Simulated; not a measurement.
Computed results, one entry a study.

### SrZrSeO2 (built on the sites of a database entry of SrZrO3): from the cell to its phonons

It takes space group P4/mmm (No. 123, tetragonal). The conventional cell has a = 4.234 Å, b = 4.234 Å, c = 5.583 Å, α = 90.00°, β = 90.00°, γ = 90.00°. Nearest to Sr lie 4 O at 2.12 Å and 2 Se at 2.79 Å. Nearest to Zr lie 4 Se at 2.99 Å. O has 2 Sr at 2.12 Å nearest. Nearest to Se lie 2 Sr at 2.79 Å and 4 Zr at 2.99 Å. Farther neighbours and most contacts between anions are not listed.

```xyz
5
Lattice="5.5825 0.0000 0.0000 0.0000 4.2339 0.0000 0.0000 0.0000 4.2339" Properties=species:S:1:pos:R:3 pbc="T T T"
Sr    0.0000    0.0000    0.0000
Zr    2.7913    2.1170    2.1170
O     0.0000    0.0000    2.1170
Se    2.7913    0.0000    0.0000
O     0.0000    2.1170    0.0000
```

```yaml
method: DFT PBEsol, scalar-relativistic, plane waves, PAW
program: unnamed code
settings_of_one_run: cutoff 420 eV, 6×8×8 k-mesh, 2×4×4 q-mesh, Methfessel-Paxton occupations, smearing width 0.2 eV
cost: 5 runs, 15 min in all on 8 threads of Arm Neoverse V2, shared host (the runs of this entry)
notes: The structure was built from a prototype and need not be the compound’s stable phase. The program’s warnings: vibrations at or below zero. With no gap, or one that is small against the smearing, the frequencies hang on the k mesh and the smearing, most of all near Kohn anomalies. The starting cell was built on a prototype and not taken from a measurement, so the phase need not exist. These are harmonic frequencies at zero temperature: anharmonic shifts, linewidths and thermal expansion are left out.
space_group_after_relaxation_within_0p01_a: P4/mmm
volume_per_atom: 20.0 Å³
electronic_character: no gap on this mesh
highest_optical_mode_at_the_zone_centre_no_lo_to_term: 690 cm⁻¹
lowest_optical_zone_centre_mode: -301 cm⁻¹
lowest_mode_on_the_q_mesh_acoustic_modes_at_gamma_apart: -308 cm⁻¹
highest_frequency_on_the_path_or_at_a_solved_wavevector: 690 cm⁻¹
imaginary_modes_on_the_2x4x4_q_mesh: yes
```

Modes are clearly imaginary (beyond 10i cm⁻¹) at 12 of the 12 irreducible wavevectors, most at q = (-0.5, 0, 0) (307.7i cm⁻¹), so this structure is not a minimum of the energy. The optical modes at Γ span -301 to 690 cm⁻¹ (negative means imaginary).

[Logs are printed without paths, hosts, clocks, repeated set-up lines and the standing remarks that a program may print on its own settings, such as how far it seeks lower states.]

[Hosts, paths, dates, database ids (printed as entryN), source tags and the programs' standing remarks are cut or masked in the printed files.]
